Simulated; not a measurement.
# Simulated STM of Al(110)-(3x1)-Cu surface alloy, part 2 of 2

What would an STM show on Al(110)-(3x1)-Cu surface alloy at several biases?

Plane-wave DFT, PBE, built-in PAW (the session's first sound run).

So far, work function, upper face (eV): step 2 (relaxing the slab) 4.17.

### 3. Band densities for the images (continued)

Band density in the cb plane at fractional x = 0.000, with atoms of Al and Cu within 0.2 Å of it.

Values in units of 1e-1 Å⁻³, 12 rows by 16 columns, each cell a mean:
```
0.0 0.1 0.6 0.3 0.5 0.5 0.4 0.6 0.3 0.6 0.3 0.0 0.0 0.0 0.0 0.0
0.0 0.1 0.5 0.5 0.3 0.4 0.5 0.3 0.4 0.6 0.2 0.0 0.0 0.0 0.0 0.0
0.0 0.1 0.5 0.5 0.3 0.4 0.5 0.3 0.5 0.4 0.1 0.0 0.0 0.0 0.0 0.0
0.0 0.1 0.5 0.2 0.5 0.5 0.2 0.4 7.2 1.0 0.1 0.0 0.0 0.0 0.0 0.0
0.0 0.1 0.6 0.3 0.5 0.5 0.3 0.3 4.1 0.8 0.1 0.0 0.0 0.0 0.0 0.0
0.0 0.1 0.5 0.5 0.3 0.4 0.5 0.3 0.4 0.4 0.1 0.0 0.0 0.0 0.0 0.0
0.0 0.1 0.5 0.5 0.3 0.4 0.5 0.4 0.4 0.7 0.2 0.0 0.0 0.0 0.0 0.0
0.0 0.1 0.6 0.2 0.5 0.5 0.3 0.7 0.3 0.5 0.3 0.0 0.0 0.0 0.0 0.0
0.0 0.1 0.6 0.3 0.5 0.5 0.4 0.6 0.4 0.6 0.3 0.0 0.0 0.0 0.0 0.0
0.0 0.1 0.5 0.5 0.3 0.4 0.4 0.3 0.4 0.6 0.2 0.0 0.0 0.0 0.0 0.0
0.0 0.1 0.5 0.5 0.3 0.5 0.4 0.4 0.4 0.7 0.2 0.0 0.0 0.0 0.0 0.0
0.0 0.1 0.6 0.2 0.5 0.5 0.3 0.7 0.3 0.5 0.3 0.0 0.0 0.0 0.0 0.0
```
Columns run along c (16.0 Å, from fractional 0.23 to 0.92 of the cell), rows up along b (8.6 Å). Atoms in or near the plane, at fractional coordinates: Al at (0.37, 0.00), Al at (0.37, 0.33), Al at (0.37, 0.67), Al at (0.49, 0.00), Al at (0.49, 0.33), Al at (0.49, 0.67), Al at (0.61, 0.00), Al at (0.61, 0.34), Cu at (0.59, 0.67).

By hand: a state at energy E under a flat barrier decays with κ = 0.512 √(barrier in eV) Å⁻¹. For the window at +0.3 V the mean barrier is 4.21 − (+0.15) = 4.06 eV, so κ = 1.03 Å⁻¹ for states at the zone centre; the fit gives 1.09 Å⁻¹. It is larger, as for states with momentum along the surface, which decay faster.

Over the biases and setpoints the corrugation runs from 0.62 to 0.93 Å.

### 4. Another functional: hamiltonian.xc = "r2scan"

This step: plane-wave DFT, r2SCAN, built-in PAW; Tersoff-Hamann images, but for the change named below.

The geometry is kept and the functional is r2SCAN; other changes against the main runs: but for the change named below files and cutoff 420 → 500.

input.yaml

```yaml
crystal:
  lattice:
    - [4.05, 0.0, 0.0]
    - [0.0, 8.5913473914, 0.0]
    - [0.0, 0.0, 23.2035649276]
  atoms:
    - { symbol: Al, position: [0.0, 1.7e-09, 0.3663230209] }
    - { symbol: Al, position: [0.0, 0.3333333317, 0.3663230209] }
    - { symbol: Al, position: [0.0, 0.6666666667, 0.3663230209] }
    - { symbol: Al, position: [0.5, 0.1666666667, 0.4280329882] }
    - { symbol: Al, position: [0.5, 0.5000000017, 0.4280329882] }
    - { symbol: Al, position: [0.5, 0.8333333317, 0.4280329882] }
    - { symbol: Al, position: [0.0, -0.0015621045, 0.4873353728] }
    - { symbol: Al, position: [0.0, 0.3348954379, 0.4873353728] }
    - { symbol: Al, position: [0.0, 0.6666666667, 0.4856733287] }
    - { symbol: Al, position: [0.5, 0.1666666667, 0.5495005046] }
    - { symbol: Al, position: [0.5, 0.50420455, 0.5543115274] }
    - { symbol: Al, position: [0.5, 0.8291287833, 0.5543115274] }
    - { symbol: Al, position: [0.0, -0.0034388564, 0.6061924925] }
    - { symbol: Al, position: [0.0, 0.3367721897, 0.6061924925] }
    - { symbol: Cu, position: [0.0, 0.6666666667, 0.5912118902] }
kpoints:
  mp_grid: { grid: [16, 8, 1] }
hamiltonian:
  xc: r2scan
scf:
  occupations: { method: fermi_dirac, width: 0.05 }
  convergence: { dr2_threshold: 1.0e-09 }
  n_extra_bands: 30
efield:
  axis: 3
  dipole_correction: true
  ramp_position: 0.97
  ramp_width: 0.06
output:
  band_densities: [{ e_range: [-1.0, 0] }, { e_range: [0, 1.0] }]
  write_potential: true
  write_density: true
  volumetric_format: npy
```

Started as:

```console
$ dft run input.yaml --threads 4 --pin off --max-ram 6144MiB --backend cpu --events-out ev --progress --plain --runs-dir out
```

Wall time 1.7 min (4 threads of Intel Xeon Platinum 8488C (Sapphire Rapids), shared host); peak memory 4.8 GiB.

This step gave:

```yaml
energy_at_zero_smearing: -14192.3343 eV
work_function_upper_face: 4.272 eV
work_function_lower_face: 4.082 eV
dipole_along_the_normal: -0.03665 e·Å
decay_constant_at_minus_1_v: 1.142 Å⁻¹
decay_constant_at_plus_1_v: 1.068 Å⁻¹
step_between_the_vacuum_levels: 0.1906 eV
```

Tip height over the top atom over a1 and a2. Constant current at the density 8.781e-05 e/Å^3, sample bias -1 V.

Ten even steps from '0' (2.88 Å) to '9' (3.74 Å):
```
999999988877766666777888999999
999998887776666666667778889999
888888777665555455556677788888
777776665554433333445556667777
666665554433222222233445556666
555554443322111011122334445555
444444332211000000011223344444
444443332211000000011223334444
554444333221100000112233344445
555555444332211111223344455555
776666655443332223334455666667
888777766655444444455666777788
998888877766655555666777888889
999999888777666666677788899999
999999988877776667777888999999
999999988887777777778888999999
999999988887777777778888999999
999999988877777777777888999999
999999988877777777777888999999
999999988887777777778888999999
999999988887777777778888999999
999999988877776667777888999999
```
Columns: a1 from 0 to 0.967; rows upwards: a2 from 0 to 0.984.

Tip height over the top atom over a1 and a2. Constant current at the density 1.343e-04 e/Å^3, sample bias +1 V.

Ten even steps from '0' (3.10 Å) to '9' (3.70 Å):
```
999999988887777777778888999999
999988887777766666777778888999
888777776666555555566667777788
666665555444444444444455556666
444444333332222222223333344444
333322222111111011111122222333
222221111100000000000111112222
222211111000000000000011111222
222222211110000000001111222222
333333322221111111112222333333
555554444433333333333444445555
777766665555544444555556666777
888888777766666666666777788888
999999888877777777777888899999
999999988887777777778888999999
999999988887777777778888999999
999998888777776667777788889999
888888877776666666667777888888
888888887777666666677778888888
999998888777776667777788889999
999999988887777777778888999999
999999988887777777778888999999
```
Columns: a1 from 0 to 0.967; rows upwards: a2 from 0 to 0.984.

The work function comes to 4.27 eV, +0.07 eV from the first level.

### 5. Another functional: hamiltonian.xc = "rpbe"

This step: plane-wave DFT, RPBE, built-in PAW; Tersoff-Hamann images, but for the change named below.

The geometry is kept and the functional is RPBE; other changes against the main runs: but for the change named below files.

input.yaml, as its differences from that of step 4:

```diff
@@ -24,3 +24,3 @@
 hamiltonian:
-  xc: r2scan
+  xc: rpbe
 scf:
```

Run time: 46 s. Hardware: 4 threads; peak memory 3 GiB.

This step gave:

```
energy at zero smearing        : -14192.9472 eV
work function, upper face      : 4.123 eV
work function, lower face      : 3.964 eV
dipole along the normal        : -0.03058 e·Å
decay constant at -1 V         : 1.077 Å⁻¹
decay constant at +1 V         : 1.010 Å⁻¹
step between the vacuum levels : 0.1590 eV
```

Tip height over the top atom over a1 and a2. Constant current at the density 1.079e-04 e/Å^3, sample bias -1 V.

Values in Å, 12 rows by 16 columns, each cell a mean:
```
3.69 3.68 3.65 3.61 3.56 3.50 3.44 3.40 3.39 3.42 3.47 3.53 3.59 3.63 3.67 3.69
3.57 3.56 3.53 3.48 3.42 3.35 3.28 3.23 3.21 3.25 3.31 3.38 3.45 3.50 3.54 3.57
3.40 3.38 3.35 3.30 3.23 3.15 3.06 3.00 2.98 3.03 3.10 3.19 3.26 3.32 3.37 3.39
3.30 3.28 3.25 3.19 3.12 3.04 2.95 2.88 2.86 2.91 2.99 3.08 3.16 3.22 3.27 3.29
3.33 3.31 3.28 3.22 3.15 3.07 2.98 2.91 2.89 2.94 3.02 3.11 3.19 3.25 3.29 3.32
3.46 3.45 3.42 3.37 3.30 3.22 3.14 3.08 3.07 3.11 3.18 3.26 3.33 3.39 3.43 3.46
3.63 3.62 3.59 3.54 3.49 3.42 3.36 3.31 3.30 3.33 3.39 3.45 3.51 3.57 3.60 3.63
3.72 3.71 3.69 3.65 3.60 3.54 3.48 3.44 3.43 3.46 3.51 3.56 3.62 3.67 3.70 3.72
3.75 3.74 3.71 3.67 3.63 3.58 3.53 3.49 3.48 3.51 3.55 3.60 3.65 3.69 3.73 3.74
3.73 3.72 3.70 3.66 3.62 3.57 3.52 3.49 3.48 3.50 3.54 3.59 3.64 3.68 3.71 3.73
3.74 3.73 3.70 3.67 3.62 3.57 3.52 3.49 3.48 3.50 3.55 3.60 3.64 3.69 3.72 3.74
3.75 3.73 3.71 3.67 3.62 3.57 3.52 3.48 3.47 3.50 3.54 3.60 3.65 3.69 3.72 3.74
```
Columns: a1 from 0 to 0.967; rows upwards: a2 from 0 to 0.967.

Tip height over the top atom over a1 and a2. Constant current at the density 1.745e-04 e/Å^3, sample bias +1 V.

Ten even steps from '_' (3.05 Å) to '@' (3.72 Å), each cell a mean:
```
@@@@@@@@@@@@%%%%%%%%######################%%%%%%%%@@@@@@@@@@
%%%%%%%%%%%%%%########******************########%%%%%%%%%%%%
############********++++++++++++++++++++++********##########
++++++++++++++========------------------========++++++++++++
==========--------::::::::::......::::::::::--------========
----::::::::::::........______________........::::::::::::--
::::::::::........__________________________........::::::::
::::::::::........__________________________........::::::::
------::::::::::..........__________..........::::::::::----
==========--------::::::::::......::::::::::--------========
++++++++++++++++======------------------======++++++++++++++
##############********++++++++++++++++++********############
%%%%%%%%%%%%%%########******************########%%%%%%%%%%%%
@@@@@@@@@@@@%%%%%%%%######################%%%%%%%%@@@@@@@@@@
@@@@@@@@@@@@@@@@%%%%%%##################%%%%%%@@@@@@@@@@@@@@
@@@@@@@@@@@@@@%%%%%%######################%%%%%%@@@@@@@@@@@@
@@@@@@@@%%%%%%%%%%########**********########%%%%%%%%%%@@@@@@
%%%%%%%%%%%%%%########******************########%%%%%%%%%%%%
%%%%%%%%%%%%%%########******************########%%%%%%%%%%%%
@@@@@@@@@@%%%%%%%%########**********########%%%%%%%%@@@@@@@@
@@@@@@@@@@@@@@%%%%%%%%##################%%%%%%%%@@@@@@@@@@@@
@@@@@@@@@@@@@@@@%%%%%%##################%%%%%%@@@@@@@@@@@@@@
```
Columns: a1 from 0 to 0.967; rows upwards: a2 from 0 to 0.967.

The work function comes to 4.12 eV, -0.08 eV from the first level.

### 6. A changed input

This step: plane-wave DFT, PBE, built-in PAW; Tersoff-Hamann images.

A run with a changed input: it repeats the earlier run that gave the images with kpoints.mp_grid.grid from [16, 8, 1] to [4, 2, 1]; its output block differs too.

input.yaml, as its differences from that of step 5:

```diff
@@ -22,5 +22,5 @@
 kpoints:
-  mp_grid: { grid: [16, 8, 1] }
+  mp_grid: { grid: [4, 2, 1] }
 hamiltonian:
-  xc: rpbe
+  xc: pbe
 scf:
```

It took 5.5 s on 4 threads; peak memory 1.3 GiB; 20 s of CPU time.

```
                                    quantity  this run  earlier run  difference
              work function, upper face (eV)     4.185        4.206      -0.021
              work function, lower face (eV)     4.022        4.036      -0.014
               dipole along the normal (e·Å)  -0.03141     -0.03267      0.0013
                decay constant at -1 V (Å⁻¹)     1.118        1.097       0.021
corrugation at -1 V, setpoint from 3.5 Å (Å)    0.6391       0.8886       -0.25
                decay constant at +1 V (Å⁻¹)     1.013        1.032      -0.020
corrugation at +1 V, setpoint from 3.5 Å (Å)    0.9557       0.6660        0.29
```

What moves beyond 0.01 in its unit (for the dipole 0.5 % and 5e-5 e·Å, for corrugations under 0.1 Å a tenth of their size): corrugation at +1 V, setpoint from 3.5 Å (+0.29 Å), corrugation at -1 V, setpoint from 3.5 Å (-0.25 Å), dipole along the normal (+0.00125 e·Å), decay constant at -1 V (+0.0209 Å⁻¹) and work function, upper face (-0.0207 eV), among others.

The change shows in the results, which are not taken further.

### 7. The same run with other settings

An input spoilt on purpose, to show how the run answers: it repeats the earlier run that gave the images with efield.ramp_width from 0.06 to 0.9, and scf.max_iter set to 75; its output block differs too.

input.yaml, as its differences from that of step 6:

```diff
@@ -22,3 +22,3 @@
 kpoints:
-  mp_grid: { grid: [4, 2, 1] }
+  mp_grid: { grid: [16, 8, 1] }
 hamiltonian:
@@ -29,2 +29,3 @@
   n_extra_bands: 30
+  max_iter: 75
 efield:
@@ -33,3 +34,3 @@
   ramp_position: 0.97
-  ramp_width: 0.06
+  ramp_width: 0.9
 output:
```

The job ended after 0.46 s (4 threads; peak memory 1.1 GiB).

The program refused the input before any cycle.

The program's message: “Error: efield: ion 0 (Al) at fractional coordinate 0.3663 along the field axis lies inside the sawtooth ramp with 2 of the planes that the density is read on at each end, [0.9575, 0.8825] — the ramp m …”

The fault put into the input: a ramp so wide that it reaches the atoms.

### 8. What came out

```
work function                                                         : 4.21 eV
filled states, sample bias -0.3 V, setpoint the mean density at 3.5 Å : corrugation 0.81 Å, highest 0.9 Å off the nearest upper atom (Al)
filled states, sample bias -1 V, setpoint the mean density at 3.5 Å   : corrugation 0.89 Å, highest over Al
filled states, sample bias -2 V, setpoint the mean density at 3.5 Å   : corrugation 0.79 Å, highest over Al
empty states, sample bias +0.3 V, setpoint the mean density at 3.5 Å  : corrugation 0.93 Å, highest over Al
empty states, sample bias +1 V, setpoint the mean density at 3.5 Å    : corrugation 0.67 Å, highest over Al
empty states, sample bias +2 V, setpoint the mean density at 3.5 Å    : corrugation 0.62 Å, highest over Al
```

**Reading.** The bright spots lie over a point to the side of Al or, by bias and height, over Al in the filled states and over Al in the empty states, with corrugations from 0.62 to 0.93 Å. Between 3 and 5 Å the density falls as exp(−2κz) with κ from 1.01 to 1.15 Å⁻¹, so the current drops by a factor of 7.5 to 9.9 per ångström. The Tersoff-Hamann model takes an s-wave tip and leaves out forces between tip and sample. The in-plane cell was held at the value typed in, not relaxed.

[Logs are printed without paths, hosts, clocks, repeated set-up lines and the standing remarks that a program may print on its own settings, such as how far it seeks lower states.]

[Hosts, paths, dates, database ids (printed as entryN), source tags and the programs' standing remarks are cut or masked in the printed files.]
